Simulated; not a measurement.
# ScAs (model cell, started as CsCl type): phonon inputs changed, part 2 of 2

Aim: a phonon run on ScAs (model cell, started as CsCl type) at the usual settings, then tests of other inputs against it.

DFT PBE, scalar-relativistic, plane waves, PAW; PAW set soft_1.

So far, highest frequency on the path or at a solved wavevector (cm⁻¹): step 3 (the dispersion) 202.

The structure was built from a prototype and need not be the compound's stable phase.

### Step 5. Test: first element's mass doubled

The change under test: first element's mass doubled. Force constants stay, and frequencies scale with the masses. Against the base run the input also has a 2×2×2 q mesh.

This step: DFT PBE, scalar-relativistic, plane waves, PAW; PAW set soft_1.

Input file input.yaml:

```yaml
crystal:
  lattice:
    - [3.3902362257, 0.0, 0.0]
    - [0.0, 3.3902362257, 0.0]
    - [0.0, 0.0, 3.3902362257]
  atoms:
    - { symbol: Sc, position: [0.0, 0.0, 0.0] }
    - { symbol: As, position: [0.5, 0.5, 0.5] }
kpoints:
  mp_grid: { grid: [12, 12, 12] }
hamiltonian:
  xc: pbe
  pseudopotentials: { kind: paw, paw: { folder: soft_1 } }
scf:
  occupations: { method: methfessel_paxton, width: 0.2 }
output:
  eigenvalues: true
phonons:
  method: dfpt
  qmesh: [2, 2, 2]
  temperatures: { t_max: 1000, t_step: 50 }
  qpath:
    path:
      - [[0.0, 0.0, 0.0], [0.0, 0.5, 0.0], [0.5, 0.5, 0.0], [0.0, 0.0, 0.0], [0.5, 0.5, 0.5], [0.0, 0.5, 0.0]]
      - [[0.5, 0.5, 0.5], [0.5, 0.5, 0.0]]
    npoints: 10
  masses: [{ species: Sc, mass: 89.912 }]
```

Started as:

```console
$ dft run input.yaml --threads 4 --pin off --max-ram 10240MiB --backend cpu --events-out ev --progress --plain --runs-dir out
```

Numbers of over 12 decimals in the logs are rounded to 6 here.

What it wrote:

```text
[...]
Crystal: 2 atoms, lattice volume = 38.966 Å³
Basis set: ecut = 420 eV, 751 PW (Γ), exchange–correlation on 48×48×48 points (8 copies of the dense FFT grid, shifted against one another)
Bands: 17, of which v1, the nominal top of the filled ones, is band 13 counted from 1 (12 counted from 0)
Symmetry: 48 space group operations
k-points: 84 of 1728
[...]
SCF iter   1: F=—  HF=-6994.049105 eV  |F-HF|=—  |Δ(HF+E_count)|=         —  Δρ=4.68e-2  dr2=1.43e0  ethr=3.10e-3  ⟨swp⟩=5.0  Hψ=5850  notcnv=0
[...]
SCF iter   9: F=-6993.738272 eV  HF=-6993.738272 eV  |F-HF|=9.09e-13  |Δ(HF+E_count)|=  8.37e-11  S|Δr|=    0.00e0  Δρ=2.74e-8  dr2=1.99e-13  ethr=1.00e-12  ⟨swp⟩=5.1  Hψ=6054  notcnv=0
[...]
SCF 1 converged in 9 iterations: F = -6993.738272 eV  dr2 = 1.99e-13
[...]
SCF iter   3: F=-6993.738272 eV  HF=-6993.738272 eV  |F-HF|=7.28e-12  |Δ(HF+E_count)|=  3.64e-12  S|Δr|=    0.00e0  Δρ=1.29e-7  dr2=3.55e-12  ethr=1.00e-12  ⟨swp⟩=2.5  Hψ=3226  notcnv=0
SCF 2 converged in 3 iterations: F = -6993.738272 eV  dr2 = 3.55e-12
[...]
SCF converged after 9 iterations
[...]
Free energy (F): -6993.738272 eV
[...]
Internal energy: -6993.739837 eV  (E = F + TS)
E sigma→0 (E₀):  -6993.738664 eV
Entropy (-TS):   0.001565 eV (0.783 meV/atom)
Fermi energy:    11.942920 eV
[...]
--- Band table (eV; the first three rows and the last of 84) ---
  k-point 0: bands = [... 9 lower, -0.4392, 11.2674, 11.2674, 12.3125, 12.3125, 12.3125, 14.3139, 14.3139]
  k-point 1: bands = [... 9 lower, -0.3642, 10.6998, 11.3103, 12.1928, 12.1928, 12.4652, 14.3250, 14.4899]
  k-point 2: bands = [... 9 lower, -0.1469, 9.5309, 11.4324, 11.9256, 11.9256, 12.8491, 14.3555, 14.9295]
  k-point 83: bands = [... 9 lower, 3.2478, 7.7583, 7.7583, 7.7583, 15.0178, 15.0178, 15.0178, 15.2683]
[...]
ASR residual: 7.077e-6 → 0.000e0 eV/Å²; symmetrization residual: 4.679e-6 eV/Å²
  ASR residual per site (eV/Å²): 7.08e-6 1.69e-6
  Γ frequencies (cm⁻¹): 0.00 0.00 0.00 96.82 96.82 96.82
--- Phonons (arbitrary-q DFPT): 4 irreducible q on the 2×2×2 mesh ---
[...]
interpolated dispersion: 62 rows × 6 modes
[...]
```

The job ended after 37 s (4 threads of Arm Neoverse V2, shared host; peak memory 0.89 GiB; 2.4 min of CPU time).

Numbers from this step:

```
sum-rule residual before enforcement                    : 7.08e-6 eV/Å²
lowest frequency on the path                            : -138.9 cm⁻¹
highest frequency on the path or at a solved wavevector : 158.2 cm⁻¹
highest optical mode at the zone centre (no LO-TO term) : 96.82 cm⁻¹
lowest optical zone-centre mode                         : 96.82 cm⁻¹
lowest mode on the q mesh (acoustic modes at Γ apart)   : -138.9 cm⁻¹
```

Frequencies (cm⁻¹) solved at each irreducible wavevector; negative means imaginary. Frequencies by wavevector, by row:

```tsv
q in reciprocal lattice units	star	mode 1	mode 2	mode 3	mode 4	mode 5	mode 6
0 0 0	1	0	0	0	96.8	96.8	96.8
0 0 -0.5	3	-98.6	-98.6	52	52	136.4	158.2
0 -0.5 -0.5	3	-138.9	-73.7	75.9	75.9	147.9	147.9
-0.5 -0.5 -0.5	1	114.8	114.8	114.8	123.7	123.7	123.7
```

With first element's mass doubled the modes at Γ move by up to 20.0 cm⁻¹.

### Step 6. Test: response accuracy low

The change under test: response accuracy low. The key sets when the response loops end. Against the base run the input also has a 2×2×2 q mesh.

Changes to input.yaml since step 5:

```diff
@@ -26,2 +26,2 @@
     npoints: 10
-  masses: [{ species: Sc, mass: 89.912 }]
+  response_accuracy: low
```

What it wrote:

```text
[...]
Crystal: 2 atoms, lattice volume = 38.966 Å³
Basis set: ecut = 420 eV, 751 PW (Γ), exchange–correlation on 48×48×48 points (8 copies of the dense FFT grid, shifted against one another)
Bands: 17, of which v1, the nominal top of the filled ones, is band 13 counted from 1 (12 counted from 0)
Symmetry: 48 space group operations
k-points: 84 of 1728
[...]
SCF iter   1: F=—  HF=-6994.049105 eV  |F-HF|=—  |Δ(HF+E_count)|=         —  Δρ=4.68e-2  dr2=1.43e0  ethr=3.10e-3  ⟨swp⟩=5.0  Hψ=5850  notcnv=0
[...]
SCF iter   9: F=-6993.738272 eV  HF=-6993.738272 eV  |F-HF|=9.09e-13  |Δ(HF+E_count)|=  8.37e-11  S|Δr|=    0.00e0  Δρ=2.74e-8  dr2=1.99e-13  ethr=1.00e-12  ⟨swp⟩=5.1  Hψ=6054  notcnv=0
[...]
SCF 1 converged in 9 iterations: F = -6993.738272 eV  dr2 = 1.99e-13
[...]
SCF iter   3: F=-6993.738272 eV  HF=-6993.738272 eV  |F-HF|=7.28e-12  |Δ(HF+E_count)|=  3.64e-12  S|Δr|=    0.00e0  Δρ=1.29e-7  dr2=3.55e-12  ethr=1.00e-12  ⟨swp⟩=2.5  Hψ=3226  notcnv=0
SCF 2 converged in 3 iterations: F = -6993.738272 eV  dr2 = 3.55e-12
[...]
SCF converged after 9 iterations
[...]
Free energy (F): -6993.738272 eV
[...]
Internal energy: -6993.739837 eV  (E = F + TS)
E sigma→0 (E₀):  -6993.738664 eV
Entropy (-TS):   0.001565 eV (0.783 meV/atom)
Fermi energy:    11.942920 eV
[...]
--- Band table (eV; the first three rows and the last of 84) ---
  k-point 0: bands = [... 9 lower, -0.4392, 11.2674, 11.2674, 12.3125, 12.3125, 12.3125, 14.3139, 14.3139]
  k-point 1: bands = [... 9 lower, -0.3642, 10.6998, 11.3103, 12.1928, 12.1928, 12.4652, 14.3250, 14.4899]
  k-point 2: bands = [... 9 lower, -0.1469, 9.5309, 11.4324, 11.9256, 11.9256, 12.8491, 14.3555, 14.9295]
  k-point 83: bands = [... 9 lower, 3.2478, 7.7583, 7.7583, 7.7583, 15.0178, 15.0178, 15.0178, 15.2683]
[...]
ASR residual: 4.324e-4 → 0.000e0 eV/Å²; symmetrization residual: 8.084e-6 eV/Å²
  ASR residual per site (eV/Å²): 4.32e-4 2.30e-5
  Γ frequencies (cm⁻¹): 0.00 0.00 0.00 116.77 116.77 116.77
--- Phonons (arbitrary-q DFPT): 4 irreducible q on the 2×2×2 mesh ---
[...]
interpolated dispersion: 62 rows × 6 modes
[...]
```

The job ended after 33 s (4 threads; peak memory 0.89 GiB; 2.1 min of CPU time).

This step gave:

| Quantity | Value |
| --- | --- |
| sum-rule residual before enforcement | 4.32e-4 eV/Å² |
| lowest frequency on the path | -139.4 cm⁻¹ |
| highest frequency on the path or at a solved wavevector | 199.4 cm⁻¹ |
| highest optical mode at the zone centre (no LO-TO term) | 116.8 cm⁻¹ |
| lowest optical zone-centre mode | 116.8 cm⁻¹ |
| lowest mode on the q mesh (acoustic modes at Γ apart) | -139.4 cm⁻¹ |

Frequencies (cm⁻¹) solved at each irreducible wavevector; negative means imaginary. Frequencies by wavevector, by row:

```tsv
q in reciprocal lattice units	star	mode 1	mode 2	mode 3	mode 4	mode 5	mode 6
0 0 0	1	0	0	0	116.8	116.8	116.8
0 0 -0.5	3	-139.4	-139.4	52	52	158.2	192.9
0 -0.5 -0.5	3	-138.9	-104.3	79.6	79.6	199.4	199.4
-0.5 -0.5 -0.5	1	114.8	114.8	114.8	174.9	174.9	174.9
```

Patterns of degenerate modes are one choice out of their space. The modes at Γ (shares of kinetic energy by element, %):

```tsv
mode	frequency (cm⁻¹)	symmetry	Sc %	As %
1	0.0	acoustic	37	63
2	0.0	acoustic	37	63
3	0.0	acoustic	38	62
4	116.8	T1u	62	38
5	116.8	T1u	62	38
6	116.8	T1u	62	38
```

With response accuracy low the modes at Γ move by less than 0.1 cm⁻¹.

### Step 7. Outcome

| Property | Result |
| --- | --- |
| highest optical mode at the zone centre (no LO-TO term), base | 117 cm⁻¹ |
| lowest optical zone-centre mode, base | 117 cm⁻¹ |
| highest optical mode at the zone centre (no LO-TO term), first element's mass doubled | 96.8 cm⁻¹ |
| lowest optical zone-centre mode, first element's mass doubled | 96.8 cm⁻¹ |
| highest optical mode at the zone centre (no LO-TO term), response accuracy low | 117 cm⁻¹ |
| lowest optical zone-centre mode, response accuracy low | 117 cm⁻¹ |

Of the tests that ran, the largest move (20.0 cm⁻¹) comes with first element's mass doubled. With a path without a q mesh the run was refused at the start: a path without a q mesh. With first element's mass doubled the modes at Γ move by up to 20.0 cm⁻¹. With response accuracy low the modes at Γ move by less than 0.1 cm⁻¹. The base run itself has imaginary modes: it ran to its end, but the structure is not a minimum. With no gap, or one that is small against the smearing, the frequencies hang on the k mesh and the smearing, most of all near Kohn anomalies. The starting cell was built on a prototype and not taken from a measurement, so the phase need not exist. These are harmonic frequencies at zero temperature: anharmonic shifts, linewidths and thermal expansion are left out.

[Logs are printed without paths, hosts, clocks, repeated set-up lines and the standing remarks that a program may print on its own settings, such as how far it seeks lower states.]

[Hosts, paths, dates, database ids (printed as entryN), source tags and the programs' standing remarks are cut or masked in the printed files.]
